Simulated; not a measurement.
# KF (model cell, started as layered BN type): from the cell to its phonons, part 2 of 2

Aim: the phonons of KF (model cell, started as layered BN type) at a cell relaxed beforehand at this level. After the zone centre comes a 3×3×2 q mesh on a 6×6×4 k mesh.

DFT PBE, scalar-relativistic, plane waves, PAW; PAW set soft_1.

So far. Step 2 (Linear response at the zone centre): Before it was imposed, the acoustic sum rule was missed by 4.3e-4 eV/Å² and the charge sum rule by 1.5e-5 e. Small misses are needed for a sound result but don't prove that mesh and cutoff are converged. The lowest optical mode is real, 91.3 cm⁻¹.

The structure was built from a prototype and need not be the compound's stable phase.

**3. Response at finite wavevector**

Stability and thermal properties need the whole zone. Linear response on a 3×3×2 q mesh gives force constants as far as a supercell of that size would, and the tensors from the zone-centre run are typed in so that the long-range dipole term is interpolated apart.

File input.yaml:

```yaml
crystal:
  lattice:
    - [4.5488393868, -3.0409e-06, 0.0]
    - [-2.2744170599, 3.9394119871, 0.0]
    - [0.0, 0.0, 5.3728857049]
  atoms:
    - { symbol: K, position: [0.3333333333, 0.6666666667, 0.25] }
    - { symbol: K, position: [0.6666666667, 0.3333333333, 0.75] }
    - { symbol: F, position: [0.6666666667, 0.3333333333, 0.25] }
    - { symbol: F, position: [0.3333333333, 0.6666666667, 0.75] }
kpoints:
  mp_grid: { grid: [6, 6, 4] }
hamiltonian:
  xc: pbe
  pseudopotentials: { kind: paw, paw: { folder: soft_1 } }
scf:
  occupations: { method: fixed }
output:
  eigenvalues: true
phonons:
  method: dfpt
  qmesh: [3, 3, 2]
  temperatures: { t_max: 1000, t_step: 50 }
  qpath:
    path:
      - [[0.0, 0.0, 0.0], [0.5, 0.0, 0.0], [0.33333333, 0.33333333, 0.0], [0.0, 0.0, 0.0], [0.0, 0.0, 0.5], [0.5, 0.0, 0.5], [0.33333333, 0.33333333, 0.5], [0.0, 0.0, 0.5]]
      - [[0.5, 0.0, 0.5], [0.5, 0.0, 0.0]]
      - [[0.33333333, 0.33333333, 0.5], [0.33333333, 0.33333333, 0.0]]
    npoints: 10
  non_analytic_term:
    high_frequency_dielectric_tensor: [[1.7696, 0.0, 0.0], [0.0, 1.7696, 0.0], [0.0, 0.0, 1.8073]]
    born_effective_charges:
      - { species: K, tensor: [[1.0601, 0.0, 0.0], [0.0, 1.0601, 0.0], [0.0, 0.0, 1.15]] }
      - { species: K, tensor: [[1.0601, 0.0, 0.0], [0.0, 1.0601, 0.0], [0.0, 0.0, 1.15]] }
      - { species: F, tensor: [[-1.0601, 0.0, 0.0], [0.0, -1.0601, 0.0], [0.0, 0.0, -1.15]] }
      - { species: F, tensor: [[-1.0601, 0.0, 0.0], [0.0, -1.0601, 0.0], [0.0, 0.0, -1.15]] }
    source: "zone-centre run at this cell"
```

Command:

```bash
dft run input.yaml --threads 4 --pin off --max-ram 10240MiB --backend cpu --events-out ev --progress --plain --runs-dir out
```

Numbers of over 12 decimals in the logs are rounded to 6 here.

Output:

```text
Warning: phonons: the dynamical matrix that this run interpolates holds no multipole term above the dipole-dipole one, and a site of this crystal is no centre of inversion, so its interpolated transverse optical and acoustic branches and sound speeds can stay off near Gamma, and the density of states and the thermodynamics with them. What a run solves at a wave vector of phonons.qpoints, Gamma apart, where the deck admits one, is free of this, and under fd what a larger phonons.supercell samples
[...]
Crystal: 4 atoms, lattice volume = 96.281 Å³
Basis set: ecut = 420 eV, 1859 PW (Γ), exchange–correlation on 64×64×72 points (8 copies of the dense FFT grid, shifted against one another)
Bands: 20, of which v1, the nominal top of the filled ones, is band 16 counted from 1 (15 counted from 0)
Symmetry: 24 space group operations
k-points: 21 of 144
[...]
SCF iter   1: F=—  HF=-4703.663174 eV  |F-HF|=—  |Δ(HF+E_count)|=         —  Δρ=1.75e-1  dr2=2.59e1  ethr=3.10e-3  ⟨swp⟩=4.3  Hψ=1930  notcnv=0  defer=30
[...]
SCF iter  11: F=-4697.474003 eV  HF=-4697.474003 eV  |F-HF|=0.00e0  |Δ(HF+E_count)|=  2.27e-10  Δρ=3.52e-8  dr2=9.09e-13  ethr=1.00e-12  ⟨swp⟩=8.3  Hψ=2612  notcnv=0
SCF 1 converged in 11 iterations: F = -4697.474003 eV  dr2 = 9.09e-13
[...]
NSCF: frozen V_eff on 21 k-points
[...]
DFPT response loops at q = (0, 0, 0) (fractional): preconditioner auto → none (the input reference at scf.mixing.eps_inf says where Resta's filter doesn't serve); β = 0.50; Broyden in place of MSR1
[...]
SCF converged after 11 iterations
Free energy (F): -4697.474003 eV
[...]
Internal energy: -4697.474003 eV  (E = F + TS)
E sigma→0 (E₀):  -4697.474003 eV
Fermi energy:    -0.059896 eV
[...]
--- Band table (eV; the first three rows and the last of 21) ---
  k-point 0: bands = [... 12 lower, -0.3350, -0.3350, -0.2403, -0.0599, 5.1835, 9.5984, 10.3161, 10.3161]
  k-point 1: bands = [... 12 lower, -0.3517, -0.3482, -0.3482, -0.2808, 5.6378, 8.2941, 10.3457, 10.3457]
  k-point 2: bands = [... 12 lower, -0.3617, -0.3617, -0.3617, -0.3617, 6.7613, 6.7613, 10.6824, 10.6824]
  k-point 20: bands = [... 12 lower, -0.3208, -0.3208, -0.2177, -0.2177, 7.7846, 7.7846, 10.0627, 10.0627]
--- Phonons (Γ-DFPT): 4 representative perturbations + reference (Σ response iterations 13) ---
  ASR residual: 3.304e-4 → 0.000e0 eV/Å²; symmetrization residual: 1.731e-6 eV/Å²
  ASR residual per site (eV/Å²): 3.30e-4 3.30e-4 3.00e-4 3.00e-4
[...]
--- Phonons (arbitrary-q DFPT): 6 irreducible q on the 3×3×2 mesh ---
  q = [0.0000, 0.0000, 0.0000] (star 1, of the zone-centre solve; hermiticity 1.36e-6, symmetrization 1.90e-7): -0.00 0.00 0.00 91.29 91.29 154.61 171.97 192.85 192.85 194.68 194.75 194.75
  q = [0.0000, 0.0000, -0.5000] (star 1, 4 solved perturbations in 162 linear systems a pass and spin channel, the states on 60 of 144 k-point pairs; hermiticity 1.02e-6, symmetrization 7.81e-7): 65.19 65.19 65.19 65.19 135.46 135.46 194.04 194.04 194.04 194.04 245.88 245.88
[...]
sum rule: each row above includes the acoustic sum rule's correction from the zone centre's row sums; it moved no ω² by more than (2.07 cm⁻¹)²
  mesh force constants: q→R imaginary residual 1.43e-16; ASR residual 3.304e-4 → 0.000e0 eV/Å²; symmetrization residual 3.553e-15 eV/Å²
  interpolated dispersion: 94 rows × 12 modes
  density of states and harmonic sums: on the 18×18×12 q-mesh, interpolated from the force constants of a 3×3×2 supercell (with the dipole–dipole term of supplied tensors)
  largest difference from the sums on the solved wave vectors: F 3.58e-2 eV, S 5.02e-5 and C_V 1.43e-5 eV/K
  zero-point energy: 0.114095 eV/cell   skipped modes (ω ≤ 0): 3   left out of the sums: 6.43e-5 of the cell's modes: C_V's classical limit lies that fraction below 3 k_B per atom; for a crystal, a wire or a layer, F and S can be off by more, and a phonons.interpolated_qmesh denser along its periods is the remedy for the sampling
```

It took 64 s on 4 threads of Intel Xeon Platinum 8488C (Sapphire Rapids), shared host; peak memory 0.91 GiB; 4 min of CPU time.

Numbers from this step:

```
sum-rule residual before enforcement                    : 3.30e-4 eV/Å²
lowest frequency on the path                            : 0 cm⁻¹
highest frequency on the path or at a solved wavevector : 297.8 cm⁻¹
mean frequency                                          : 153.4 cm⁻¹
Debye temperature (second moment)                       : 304 K
logarithmic mean frequency                              : 139.8 cm⁻¹
lowest mode on the q mesh (acoustic modes at Γ apart)   : 27.61 cm⁻¹
zero-point energy per atom                              : 28.52 meV
heat capacity at 300 K                                  : 23.71 J/(mol atoms K)
vibrational entropy at 300 K                            : 35.54 J/(mol atoms K)
```

Frequencies (cm⁻¹) solved at each irreducible wavevector; negative means imaginary. Frequencies by wavevector, by row:

```csv
q in reciprocal lattice units,star,mode 1,mode 2,mode 3,mode 4,mode 10,mode 11,mode 12
0 0 0,1,0,0,0,91.3,194.7,194.8,194.8
0 0 -0.5,1,65.2,65.2,65.2,65.2,194,245.9,245.9
0 0.3333 0,6,27.6,63.9,101.5,111,191.6,196.8,262.5
0 0.3333 -0.5,6,81.7,81.7,102.5,102.5,188.9,246.3,246.3
0.3333 0.3333 0,2,62.8,100.6,100.6,136,197.7,210.5,210.5
0.3333 0.3333 -0.5,2,102.4,102.4,122.1,122.1,187.9,229.7,229.7
```

Interpolated from a 3×3×2 q mesh, with the LO-TO term (at Γ the limit along the path; where Γ stands inside the path, tables give the limit on arrival). The phonon branches at the labelled points (cm⁻¹):

```
    point  branch 1  branch 2  branch 3  branch 4  branch 9  branch 10  branch 11  branch 12
        Γ         0         0         0        91       193        195        195        298
  halfway        22        49        79       102       191        192        195        278
        M        33        82       118       122       186        191        218        230
  halfway        50        87       114       128       185        192        216        222
        K        63       101       101       136       183        198        210        210
  halfway        33        56        86       114       190        192        194        270
        Γ         0         0         0        91       193        195        195        298
  halfway        36        36        77        85       195        195        203        283
        A        65        65        65        65       194        194        246        246
  halfway        76        76        94        94       191        191        251        251
        L        88        88       108       108       186        186        236        236
  halfway        98        98       112       112       188        188        233        233
        H       102       102       122       122       188        188        230        230
  halfway        85        85        95        95       191        191        249        249
        A        65        65        65        65       194        194        246        246
jump to L        88        88       108       108       186        186        236        236
  halfway        55        91       113       117       182        190        230        234
        M        33        82       118       122       186        191        218        230
jump to H       102       102       122       122       188        188        230        230
  halfway        85       101       101       150       183        194        223        223
        K        63       101       101       136       183        198        210        210
```

Tetrahedra on a 18×18×12 mesh, mean over bins of 5 cm-1. Interpolated from a 3×3×2 q mesh. The phonon density of states by wavenumber; read off at these points:

```
wavenumber (cm⁻¹)  phonon density of states (1/cm⁻¹/cell)
                2                                  6.0e-5
               12                                 0.00186
               22                                 0.00594
               32                                  0.0136
               42                                  0.0199
               52                                  0.0247
               62                                  0.0303
               72                                  0.0349
               82                                  0.0500
               92                                  0.0613
              102                                  0.0531
              112                                  0.0674
              122                                  0.0546
              132                                  0.0346
              142                                  0.0358
              158                                  0.0910
              168                                  0.0657
              172                                   0.128
              178                                  0.0993
              188                                   0.156
              192                                   0.237
              198                                  0.0215
              208                                  0.0197
              218                                  0.0247
              228                                  0.0320
              232                                  0.0430
              238                                  0.0374
              248                                  0.0224
              258                                   0.017
              268                                  0.0132
              278                                 0.00988
              288                                 0.00628
              298                                  5.7e-4
```

The partial phonon density of states has structure finer than the step of the table below, so its rows give means over 10 cm⁻¹, whole bins alone (the curve runs from -10 to 315 cm⁻¹). Peaks (cm⁻¹: height): F 190.5: 0.168, 231.4: 0.0407; K 110.7: 0.0565, 153.6: 0.0585, 174.1: 0.0498, 190.5: 0.062.

Phonopy on the run's constants, 15x15x11 mesh, Gaussian sigma 2.3 cm-1. Interpolated from a 3×3×2 q mesh. Table of partial phonon density of states by wavenumber; means over each step; values in 1/cm⁻¹/cell:

```csv
wavenumber (cm⁻¹),F,K
0,6.6e-5,1.3e-4
10,4.6e-4,9.4e-4
20,0.00166,0.00343
30,0.00380,0.00785
40,0.00601,0.0126
50,0.00727,0.0157
60,0.00887,0.0200
70,0.00984,0.0238
80,0.0121,0.0325
90,0.0141,0.0440
100,0.0115,0.0463
110,0.0111,0.0532
120,0.0109,0.0495
130,0.00771,0.0327
140,0.00589,0.0257
150,0.0154,0.0457
160,0.0326,0.0316
170,0.0540,0.0363
180,0.0750,0.0359
190,0.131,0.0487
200,0.0287,0.00607
210,0.0190,0.00137
220,0.0233,0.00199
230,0.0348,0.00326
240,0.0270,0.00431
250,0.0155,0.00409
260,0.0125,0.00419
270,0.00931,0.00366
280,0.00630,0.00274
290,0.00359,0.00167
300,4.6e-4,2.2e-4
310,0,0
```

Harmonic thermodynamic functions per atom, from the density of states. Interpolated from a 3×3×2 q mesh. Thermodynamic functions, by row:

| T (K) | F_vib (meV/atom) | S (J/mol-atom/K) | C_V (J/mol-atom/K) |
| --- | --- | --- | --- |
| 0 | 28.52 | 0 | 0 |
| 50 | 27.89 | 3.883 | 7.687 |
| 100 | 23.7 | 12.36 | 16.72 |
| 200 | 3.24 | 26.18 | 22.32 |
| 300 | -29.02 | 35.54 | 23.71 |
| 400 | -69.59 | 42.44 | 24.24 |
| 500 | -116.5 | 47.88 | 24.49 |
| 600 | -168.5 | 52.36 | 24.62 |
| 700 | -224.8 | 56.16 | 24.71 |
| 800 | -284.8 | 59.47 | 24.76 |
| 900 | -347.9 | 62.38 | 24.8 |
| 1000 | -414 | 65 | 24.83 |

Harmonic mean-square displacement, third of the trace. Interpolated from a 3×3×2 q mesh. Mean square displacements, by row:

```
T (K)  K1 U_eq (Å²)  K2 U_eq (Å²)  F3 U_eq (Å²)  F4 U_eq (Å²)
    0       0.00418       0.00418       0.00601       0.00601
  100       0.00943       0.00943       0.01104       0.01104
  300       0.02571       0.02571       0.02806       0.02806
  600        0.0509        0.0509       0.05507       0.05507
```

Symmetry leaves 6 wavevectors to solve. The lowest mode among them, the acoustic zeros apart, lies at q = (0, 0.333, 0) and is real, 27.6 cm⁻¹.

**4. Another isotope**

An isotope changes the mass and not the force constants, so no new electronic calculation is needed; the shifts show which modes move this element.

The same force constants with the mass of K changed from 39.098 to 40.962 u (phonopy, no LO-TO term). Both lists are sorted by frequency; levels can cross, so a row need not hold one and the same mode. Modes under 3 cm⁻¹ are left out. Isotope shifts, by row, the first 40 of 45 rows:

| q | rank | natural mass (cm⁻¹) | changed mass (cm⁻¹) |
| --- | --- | --- | --- |
| 0 0 0 | 4 | 91.29 | 89.79 |
| 0 0 0 | 5 | 91.29 | 89.79 |
| 0 0 0 | 6 | 154.6 | 151.5 |
| 0 0 0 | 7 | 172 | 170.7 |
| 0 0 0 | 8 | 192.8 | 191.6 |
| 0 0 0 | 9 | 192.8 | 191.6 |
| 0 0 0 | 10 | 194.7 | 193.3 |
| 0 0 0 | 11 | 194.8 | 193.3 |
| 0 0 0 | 12 | 194.8 | 194.1 |
| 0 0 -0.5 | 1 | 65.19 | 64.14 |
| 0 0 -0.5 | 2 | 65.19 | 64.14 |
| 0 0 -0.5 | 3 | 65.19 | 64.14 |
| 0 0 -0.5 | 4 | 65.19 | 64.14 |
| 0 0 -0.5 | 5 | 135.5 | 133 |
| 0 0 -0.5 | 6 | 135.5 | 133 |
| 0 0 -0.5 | 7 | 194 | 192.7 |
| 0 0 -0.5 | 8 | 194 | 192.7 |
| 0 0 -0.5 | 9 | 194 | 192.7 |
| 0 0 -0.5 | 10 | 194 | 192.7 |
| 0 0 -0.5 | 11 | 245.9 | 244.7 |
| 0 0 -0.5 | 12 | 245.9 | 244.7 |
| 0 0.3333 0 | 1 | 27.61 | 27.18 |
| 0 0.3333 0 | 2 | 63.85 | 62.82 |
| 0 0.3333 0 | 3 | 101.5 | 99.81 |
| 0 0.3333 0 | 4 | 111 | 109.1 |
| 0 0.3333 0 | 5 | 132.1 | 129.7 |
| 0 0.3333 0 | 6 | 146.2 | 143 |
| 0 0.3333 0 | 7 | 176.5 | 175.3 |
| 0 0.3333 0 | 8 | 185.8 | 184.4 |
| 0 0.3333 0 | 9 | 189.1 | 188.2 |
| 0 0.3333 0 | 10 | 191.6 | 190.5 |
| 0 0.3333 0 | 11 | 196.8 | 196.6 |
| 0 0.3333 0 | 12 | 262.5 | 260.9 |
| 0 0.3333 -0.5 | 1 | 81.69 | 80.36 |
| 0 0.3333 -0.5 | 2 | 81.69 | 80.36 |
| 0 0.3333 -0.5 | 3 | 102.5 | 100.4 |
| 0 0.3333 -0.5 | 4 | 102.5 | 100.4 |
| 0 0.3333 -0.5 | 5 | 153.6 | 151.2 |
| 0 0.3333 -0.5 | 6 | 153.6 | 151.2 |
| 0 0.3333 -0.5 | 7 | 169.9 | 168.9 |

A mode of this element alone would shift by -2.30 %. The highest zone-centre frequency without the field goes from 194.8 to 194.1 cm⁻¹ (-0.3 %). The product of the frequency ratios over all optical modes at Γ is 0.912; the product rule, (m/m′)^(3k/2) (M′/M)^(3/2) with k = 2 such atoms and M the mass of the cell, gives 0.912.

**5. What came out**

| Item | Value |
| --- | --- |
| space group (within 0.01 Å) | P6_3/mmc |
| volume per atom | 24.1 Å³ |
| gap on the k-mesh | 5.24 eV |
| highest optical mode at the zone centre (no LO-TO term) | 195 cm⁻¹ |
| top of the zone-centre spectrum with the field | 298 cm⁻¹ |
| lowest optical zone-centre mode | 91.3 cm⁻¹ |
| mean high-frequency dielectric constant | 1.78 |
| mean static dielectric constant | 4.55 |
| largest Born charge (third of the trace) | 1.09 e |
| lowest mode on the q mesh (acoustic modes at Γ apart) | 27.6 cm⁻¹ |
| highest frequency on the path or at a solved wavevector | 298 cm⁻¹ |
| zero-point energy per atom | 28.5 meV |
| heat capacity at 300 K | 23.7 J/(mol atoms K) |
| vibrational entropy at 300 K | 35.5 J/(mol atoms K) |
| Debye temperature (second moment) | 304 K |
| imaginary modes on the 3×3×2 q mesh | none |

In words: The structure is a minimum as far as tested: no mode is imaginary at the 6 irreducible wavevectors of the 3×3×2 mesh, and the softest away from the acoustic zeros lies at 28 cm⁻¹. Without the field, the optical modes at Γ span 91 to 195 cm⁻¹. The highest mode in this list at Γ, 194.8 cm⁻¹, has its largest share on F (67 % of the kinetic energy). With the macroscopic field of the longitudinal modes the top of the zone-centre spectrum lies at 298 cm⁻¹, against 195 cm⁻¹ without it. Lattice motion raises the mean dielectric constant from 1.782 to 4.553. The strongest infrared line is at 195 cm⁻¹. Averaged over orientations, the strongest Raman line at 532 nm and 300 K is at 193 cm⁻¹. The program warns that the interpolation holds no quadrupole term, so branches close to Γ can be off in this crystal. The starting cell was built on a prototype and not taken from a measurement, so the phase need not exist. These are harmonic frequencies at zero temperature: anharmonic shifts, linewidths and thermal expansion are left out.

[Logs are printed without paths, hosts, clocks, repeated set-up lines and the standing remarks that a program may print on its own settings, such as how far it seeks lower states.]

[Hosts, paths, dates, database ids (printed as entryN), source tags and the programs' standing remarks are cut or masked in the printed files.]
